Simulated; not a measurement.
# Mo2NO2 monolayer: phonon inputs changed, part 2 of 2

Which inputs matter for the phonons of Mo2NO2 monolayer, and which break the run?

DFT PBEsol, scalar-relativistic, plane waves, PAW; PAW set soft_1.

So far, highest frequency on the path or at a solved wavevector (cm⁻¹): step 3 (phonons on a q mesh) 720.

### 5. Test: Fermi-Dirac smearing 0.025 eV

The change under test: Fermi-Dirac smearing 0.025 eV. Smearing changes how the states near the Fermi level or the gap screen a displacement. Against the base run the input also has a 2×2×1 q mesh and a 18×18×1 k mesh.

This step: DFT PBEsol, scalar-relativistic, plane waves, PAW; PAW set soft_1.

input.yaml

```yaml
crystal:
  lattice:
    - [3.1275982884, 0.0, 0.0]
    - [-1.5637991442, 2.7085795706, 0.0]
    - [0.0, 0.0, 32.6]
  atoms:
    - { symbol: "N", position: [0.0, 0.0, 0.3067484663] }
    - { symbol: Mo, position: [0.3333333333, 0.6666666667, 0.3385219659] }
    - { symbol: Mo, position: [0.6666666667, 0.3333333333, 0.2749749666] }
    - { symbol: O, position: [0.6666666667, 0.3333333333, 0.3700275879] }
    - { symbol: O, position: [0.3333333333, 0.6666666667, 0.2434693446] }
  periodic: [true, true, false]
kpoints:
  mp_grid: { grid: [18, 18, 1] }
hamiltonian:
  xc: pbesol
  pseudopotentials: { kind: paw, paw: { folder: soft_1 }, xc_functional: pbe }
scf:
  occupations: { method: fermi_dirac, width: 0.025 }
output:
  eigenvalues: true
phonons:
  method: dfpt
  qmesh: [2, 2, 1]
  temperatures: { t_max: 1000, t_step: 50 }
  qpath:
    path:
      - [0.0, 0.0, 0.0]
      - [0.5, 0.0, 0.0]
      - [0.33333333, 0.33333333, 0.0]
      - [0.0, 0.0, 0.0]
    npoints: 10
```

On the command line:

```sh
$ dft run input.yaml --threads 8 --pin off --max-ram 16384MiB --backend cpu --events-out ev --progress --plain --runs-dir out
```

Numbers of over 12 decimals in the logs are rounded to 6 here.

Log:

```text
Warning: crystal.symmetry: narrowed to the stabiliser of the run's FFT grids — unitary ops 12 → 6. A phonons.method: dfpt run fills in the rows of the dynamical matrix that it does not solve by its symmetry operations, which is exact only for operations that map its FFT grids onto themselves: filled in by any other, the frequencies could depend on the order in which like atoms are typed, or, by more than the grids' own error, on where the crystal sits among the grids' points. Excluded: 6 operations. The run can therefore solve more perturbations, solve them on more k-points, or both, and cost more. [rest of the remark cut]
Engine: dft, aarch64-unknown-linux-gnu
Pseudopotentials: kind: paw
Pseudopotential: N, paw, valence charge 5, recommended cutoff 420 eV (normal), soft_1/N.paw
Pseudopotential: Mo, paw, valence charge 14, recommended cutoff 420 eV (normal), soft_1/Mo.paw
Pseudopotential: O, paw, valence charge 6, recommended cutoff 420 eV (normal), soft_1/O.paw
Functional definition: PBEsol
  exchange = pbesol_x
  correlation = pbesol_c
Crystal: 5 atoms, lattice volume = 276.166 Å³
Basis set: ecut = 420 eV, 5353 PW (Γ), exchange–correlation on 48×48×450 points (8 copies of the dense FFT grid, shifted against one another)
Bands: 28, of which v1, the nominal top of the filled ones, is band 23 counted from 1 (22 counted from 0)
Symmetry: 12 space group operations
k-points: 37 of 324 (irreducible under 6 space group operations, time reversal used)
Non-local potential: N, projectors of the file, l = 0: 2, l = 1: 2, l = 2: 1
Non-local potential: Mo, projectors of the file, l = 0: 3, l = 1: 2, l = 2: 2, l = 3: 1
Non-local potential: O, projectors of the file, l = 0: 2, l = 1: 2, l = 2: 1
PAW form: soft (Blöchl's): semilocal exchange-correlation on the pseudo side does not see the compensation charge
PAW frozen core: N, regenerated for the run's functional, and the local potential with it (the file was generated under x = pbe(κ = 0.804, μ = 0.219515), c = pbe(β = 0.066725))
PAW frozen core: Mo, regenerated for the run's functional, and the local potential with it (the file was generated under x = pbe(κ = 0.804, μ = 0.219515), c = pbe(β = 0.066725))
PAW frozen core: O, regenerated for the run's functional, and the local potential with it (the file was generated under x = pbe(κ = 0.804, μ = 0.219515), c = pbe(β = 0.066725))
PAW one-centre angular grid: N, 110 points (default); XC on 64 Gauss nodes
PAW one-centre angular grid: Mo, 590 points (default); XC on 64 Gauss nodes
PAW one-centre angular grid: O, 110 points (default); XC on 64 Gauss nodes
Initial density: superposition of atomic densities (neutral atoms: chi_scale 0, normalization atom)
Initial wavefunctions: pseudopotential atomic-orbital guess
Functional: x = pbesol(κ = 0.804, μ = 0.123457), c = pbesol(β = 0.046)
SCF iter   1: F=—  HF=-11304.020126 eV  |F-HF|=—  |Δ(HF+E_count)|=         —  Δρ=9.79e-2  dr2=3.14e1  ethr=3.10e-3  ⟨swp⟩=15.2  Hψ=8241  notcnv=0
preconditioner: auto → LDOS  [metal: Δε(μ)=0.001 eV  Ē_g=11.818 eV  σ=0.025 eV  W_gap=0.01  n_scr=20 (ndim 8)  ℏωp=12.0 eV  f_vac=0.776  D(μ)=2.42/eV (n_scr^D=12)  β→1.0]
SCF iter   2: F=—  HF=-11300.936809 eV  |F-HF|=—  |Δ(HF+E_count)|=    3.08e0  Δρ=1.15e-1  dr2=3.84e1  ethr=3.10e-3  ⟨swp⟩=6.7  Hψ=4220  notcnv=0  defer=38
SCF iter   3: F=—  HF=-11295.975362 eV  |F-HF|=—  |Δ(HF+E_count)|=    4.96e0  Δρ=1.57e-2  dr2=8.00e-1  ethr=3.10e-3  ⟨swp⟩=5.1  Hψ=3615  notcnv=0  defer=22
SCF iter   4: F=—  HF=-11295.840427 eV  |F-HF|=—  |Δ(HF+E_count)|=   1.35e-1  Δρ=3.74e-3  dr2=4.22e-2  ethr=1.78e-3  ⟨swp⟩=3.7  Hψ=2536  notcnv=0  defer=37
SCF iter   5: F=—  HF=-11295.837590 eV  |F-HF|=—  |Δ(HF+E_count)|=   2.84e-3  Δρ=1.20e-3  dr2=3.53e-3  ethr=9.38e-5  ⟨swp⟩=4.7  Hψ=3025  notcnv=0  defer=37
SCF iter   6: F=—  HF=-11295.837405 eV  |F-HF|=—  |Δ(HF+E_count)|=   1.86e-4  Δρ=3.12e-4  dr2=3.01e-4  ethr=7.85e-6  ⟨swp⟩=3.7  Hψ=2483  notcnv=0  defer=37
SCF iter   7: F=—  HF=-11295.837537 eV  |F-HF|=—  |Δ(HF+E_count)|=   1.33e-4  Δρ=5.35e-5  dr2=7.40e-6  ethr=6.69e-7  ⟨swp⟩=3.0  Hψ=1997  notcnv=0  defer=37
SCF iter   8: F=—  HF=-11295.837554 eV  |F-HF|=—  |Δ(HF+E_count)|=   1.68e-5  Δρ=6.90e-6  dr2=7.19e-8  ethr=1.64e-8  ⟨swp⟩=3.7  Hψ=2414  notcnv=0  defer=37
SCF iter   9: F=—  HF=-11295.837362 eV  |F-HF|=—  |Δ(HF+E_count)|=   1.92e-4  Δρ=1.55e-6  dr2=3.94e-9  ethr=1.60e-10  ⟨swp⟩=4.0  Hψ=2741  notcnv=0  defer=37
SCF iter  10: F=—  HF=-11295.837362 eV  |F-HF|=—  |Δ(HF+E_count)|=   6.66e-8  Δρ=3.83e-7  dr2=2.70e-10  ethr=8.76e-12  ⟨swp⟩=3.6  Hψ=2565  notcnv=0  defer=37
SCF iter  11: F=—  HF=-11295.837362 eV  |F-HF|=—  |Δ(HF+E_count)|=   2.23e-9  Δρ=7.00e-8  dr2=2.56e-11  ethr=1.00e-12  ⟨swp⟩=3.7  Hψ=2391  notcnv=0  defer=37
SCF iter  12: F=-11295.837362 eV  HF=-11295.837362 eV  |F-HF|=1.82e-11  |Δ(HF+E_count)|=  4.73e-11  Δρ=2.77e-8  dr2=2.57e-12  ethr=1.00e-12  ⟨swp⟩=23.8  Hψ=9346  notcnv=0
SCF 1 converged in 12 iterations: F = -11295.837362 eV  dr2 = 2.57e-12
[...]
phonons: the bands overlap, so this run is a metal and interpolates without the dipole-dipole term. If the crystal is really an insulator or semiconductor, its LO-TO splitting is missing
NSCF: frozen V_eff on 37 k-points
NSCF: frozen V_eff on 91 k-points
DFPT response loops at q = (0, 0, 0) (fractional): preconditioner auto → none (partly filled bands, converged f_vac=0.788); β = 0.50; Broyden in place of MSR1
NSCF: frozen V_eff on 182 k-points
DFPT response loops at q = (0, -0.5, 0) (fractional): mixed as the last ones told, above
```

It took 4 min on 8 threads of Arm Neoverse V2, shared host; peak memory 2.2 GiB.

The run was cut off at the time limit after its SCF cycle had converged; no result of it is taken.

The program's message: “Warning: r”

### 6. Test: Fermi-Dirac smearing 0.25 eV

The change under test: Fermi-Dirac smearing 0.25 eV. Smearing changes how the states near the Fermi level or the gap screen a displacement. Against the base run the input also has a 2×2×1 q mesh and a 18×18×1 k mesh.

Edit input.yaml of step 5 so:

```diff
@@ -18,3 +18,3 @@
 scf:
-  occupations: { method: fermi_dirac, width: 0.025 }
+  occupations: { method: fermi_dirac, width: 0.25 }
 output:
```

Log:

```text
Warning: crystal.symmetry: narrowed to the stabiliser of the run's FFT grids — unitary ops 12 → 6. A phonons.method: dfpt run fills in the rows of the dynamical matrix that it does not solve by its symmetry operations, which is exact only for operations that map its FFT grids onto themselves: filled in by any other, the frequencies could depend on the order in which like atoms are typed, or, by more than the grids' own error, on where the crystal sits among the grids' points. Excluded: 6 operations. The run can therefore solve more perturbations, solve them on more k-points, or both, and cost more. [rest of the remark cut]
band count auto-derived: 31 (N_el = 45.0; filled up to band 23; 28 by the electrons, moments and atoms)
Engine: dft, aarch64-unknown-linux-gnu
Pseudopotentials: kind: paw
Pseudopotential: N, paw, valence charge 5, recommended cutoff 420 eV (normal), soft_1/N.paw
Pseudopotential: Mo, paw, valence charge 14, recommended cutoff 420 eV (normal), soft_1/Mo.paw
Pseudopotential: O, paw, valence charge 6, recommended cutoff 420 eV (normal), soft_1/O.paw
Functional definition: PBEsol
  exchange = pbesol_x
  correlation = pbesol_c
Crystal: 5 atoms, lattice volume = 276.166 Å³
Basis set: ecut = 420 eV, 5353 PW (Γ), exchange–correlation on 48×48×450 points (8 copies of the dense FFT grid, shifted against one another)
Bands: 31, of which v1, the nominal top of the filled ones, is band 23 counted from 1 (22 counted from 0)
Symmetry: 12 space group operations
k-points: 37 of 324 (irreducible under 6 space group operations, time reversal used)
Non-local potential: N, projectors of the file, l = 0: 2, l = 1: 2, l = 2: 1
Non-local potential: Mo, projectors of the file, l = 0: 3, l = 1: 2, l = 2: 2, l = 3: 1
Non-local potential: O, projectors of the file, l = 0: 2, l = 1: 2, l = 2: 1
PAW form: soft (Blöchl's): semilocal exchange-correlation on the pseudo side does not see the compensation charge
PAW frozen core: N, regenerated for the run's functional, and the local potential with it (the file was generated under x = pbe(κ = 0.804, μ = 0.219515), c = pbe(β = 0.066725))
PAW frozen core: Mo, regenerated for the run's functional, and the local potential with it (the file was generated under x = pbe(κ = 0.804, μ = 0.219515), c = pbe(β = 0.066725))
PAW frozen core: O, regenerated for the run's functional, and the local potential with it (the file was generated under x = pbe(κ = 0.804, μ = 0.219515), c = pbe(β = 0.066725))
PAW one-centre angular grid: N, 110 points (default); XC on 64 Gauss nodes
PAW one-centre angular grid: Mo, 590 points (default); XC on 64 Gauss nodes
PAW one-centre angular grid: O, 110 points (default); XC on 64 Gauss nodes
Initial density: superposition of atomic densities (neutral atoms: chi_scale 0, normalization atom)
Initial wavefunctions: pseudopotential atomic-orbital guess
Functional: x = pbesol(κ = 0.804, μ = 0.123457), c = pbesol(β = 0.046)
SCF iter   1: F=—  HF=-11304.221663 eV  |F-HF|=—  |Δ(HF+E_count)|=         —  Δρ=9.76e-2  dr2=3.12e1  ethr=3.10e-3  ⟨swp⟩=11.8  Hψ=8949  notcnv=0
preconditioner: auto → LDOS  [metal: Δε(μ)=0.009 eV  Ē_g=12.926 eV  σ=0.250 eV  W_gap=0.01  n_scr=20 (ndim 8)  ℏωp=12.0 eV  f_vac=0.776  D(μ)=1.86/eV (n_scr^D=10)  β→1.0]
SCF iter   2: F=—  HF=-11303.889324 eV  |F-HF|=—  |Δ(HF+E_count)|=   3.32e-1  Δρ=1.42e-1  dr2=6.35e1  ethr=3.10e-3  ⟨swp⟩=6.8  Hψ=4955  notcnv=0
SCF iter   3: F=—  HF=-11296.234174 eV  |F-HF|=—  |Δ(HF+E_count)|=    7.66e0  Δρ=2.05e-2  dr2=6.84e-1  ethr=3.10e-3  ⟨swp⟩=4.3  Hψ=3887  notcnv=0
SCF iter   4: F=—  HF=-11296.173265 eV  |F-HF|=—  |Δ(HF+E_count)|=   6.09e-2  Δρ=6.98e-3  dr2=3.94e-1  ethr=1.52e-3  ⟨swp⟩=4.1  Hψ=3199  notcnv=0
SCF iter   5: F=—  HF=-11296.110241 eV  |F-HF|=—  |Δ(HF+E_count)|=   6.30e-2  Δρ=5.34e-3  dr2=1.50e-1  ethr=8.75e-4  ⟨swp⟩=3.7  Hψ=2327  notcnv=0
SCF iter   6: F=—  HF=-11296.090253 eV  |F-HF|=—  |Δ(HF+E_count)|=   2.00e-2  Δρ=2.50e-3  dr2=3.34e-2  ethr=3.33e-4  ⟨swp⟩=2.0  Hψ=1593  notcnv=0
SCF iter   7: F=—  HF=-11296.086081 eV  |F-HF|=—  |Δ(HF+E_count)|=   4.17e-3  Δρ=7.97e-4  dr2=3.91e-3  ethr=7.43e-5  ⟨swp⟩=2.9  Hψ=2150  notcnv=0
SCF iter   8: F=—  HF=-11296.085595 eV  |F-HF|=—  |Δ(HF+E_count)|=   4.86e-4  Δρ=2.96e-4  dr2=4.88e-4  ethr=8.69e-6  ⟨swp⟩=2.9  Hψ=2292  notcnv=0
SCF iter   9: F=—  HF=-11296.085518 eV  |F-HF|=—  |Δ(HF+E_count)|=   7.76e-5  Δρ=7.10e-5  dr2=2.27e-5  ethr=1.08e-6  ⟨swp⟩=2.8  Hψ=2117  notcnv=0
SCF iter  10: F=—  HF=-11296.085511 eV  |F-HF|=—  |Δ(HF+E_count)|=   7.25e-6  Δρ=1.38e-5  dr2=4.74e-7  ethr=5.04e-8  ⟨swp⟩=3.6  Hψ=2759  notcnv=0
SCF iter  11: F=—  HF=-11296.085321 eV  |F-HF|=—  |Δ(HF+E_count)|=   1.90e-4  Δρ=1.91e-6  dr2=1.14e-8  ethr=1.05e-9  ⟨swp⟩=4.3  Hψ=3346  notcnv=0
SCF iter  12: F=—  HF=-11296.085321 eV  |F-HF|=—  |Δ(HF+E_count)|=   3.87e-8  Δρ=5.26e-7  dr2=5.48e-10  ethr=2.52e-11  ⟨swp⟩=4.5  Hψ=3227  notcnv=0
SCF iter  13: F=—  HF=-11296.085321 eV  |F-HF|=—  |Δ(HF+E_count)|=   9.94e-9  Δρ=7.53e-8  dr2=1.01e-11  ethr=1.22e-12  ⟨swp⟩=4.4  Hψ=3156  notcnv=0
SCF iter  14: F=-11296.085321 eV  HF=-11296.085321 eV  |F-HF|=4.55e-11  |Δ(HF+E_count)|=   3.23e-9  Δρ=1.59e-8  dr2=4.49e-13  ethr=1.00e-12  ⟨swp⟩=20.9  Hψ=10451  notcnv=0
SCF 1 converged in 14 iterations: F = -11296.085321 eV  dr2 = 4.49e-13
[...]
phonons: the bands overlap, so this run is a metal and interpolates without the dipole-dipole term. If the crystal is really an insulator or semiconductor, its LO-TO splitting is missing
NSCF: frozen V_eff on 37 k-points
WARN: eigensolver did not converge (k=34): 1 band(s) unlocked after 3 eigensolves, warm-restarted (20 sweeps on the last) at ethr=1.32e-12 eV (storage-precision floor; scheduled 1.00e-12 eV) (lowest unlocked band 30, counted from 0; max residual 6.21e-6 eV among the unlocked bands, 6.21e-6 eV over every band; other slots of this pass that fall short are told together in one closing line; warning suppressed until the next SCF loop or pass starts)
NSCF: frozen V_eff on 91 k-points
DFPT response loops at q = (0, 0, 0) (fractional): preconditioner auto → none (partly filled bands, converged f_vac=0.788); β = 0.50; Broyden in place of MSR1
NSCF: frozen V_eff on 182 k-points
DFPT response loops at q = (0, -0.5, 0) (fractional): mixed as the last ones told, above
```

Elapsed: 4 min, on 8 threads; peak memory 2.3 GiB.

The run was cut off at the time limit after its SCF cycle had converged; no result of it is taken.

The program's message: “Warning: r”

### 7. Results

| Quantity | Value |
| --- | --- |
| highest optical mode at the zone centre (no LO-TO term), base | 685 cm⁻¹ |
| lowest optical zone-centre mode, base | 153 cm⁻¹ |

**Reading.** With a path without a q mesh the run was refused at the start: a path without a q mesh. With Fermi-Dirac smearing 0.025 eV the run was stopped at its time limit after 240 s, which says nothing on the setting. With Fermi-Dirac smearing 0.25 eV the run was stopped at its time limit after 240 s, which says nothing on the setting. The base run itself has imaginary modes: it ran to its end, but the structure is not a minimum. With no gap, or one that is small against the smearing, the frequencies hang on the k mesh and the smearing, most of all near Kohn anomalies. The phonon runs are without spin polarisation, although the cell has an odd electron count. In a sheet or slab the interpolated bending branch near Γ is rough, since the rotational sum rule isn't imposed. The PAW files were made for PBE and serve the other functionals too. A phonon run warned that its eigensolver left some bands unconverged in a pass. The starting cell was built on a prototype and not taken from a measurement. These are harmonic frequencies at zero temperature: anharmonic shifts, linewidths and thermal expansion are left out.

[Logs are printed without paths, hosts, clocks, repeated set-up lines and the standing remarks that a program may print on its own settings, such as how far it seeks lower states.]

[Hosts, paths, dates, database ids (printed as entryN), source tags and the programs' standing remarks are cut or masked in the printed files.]
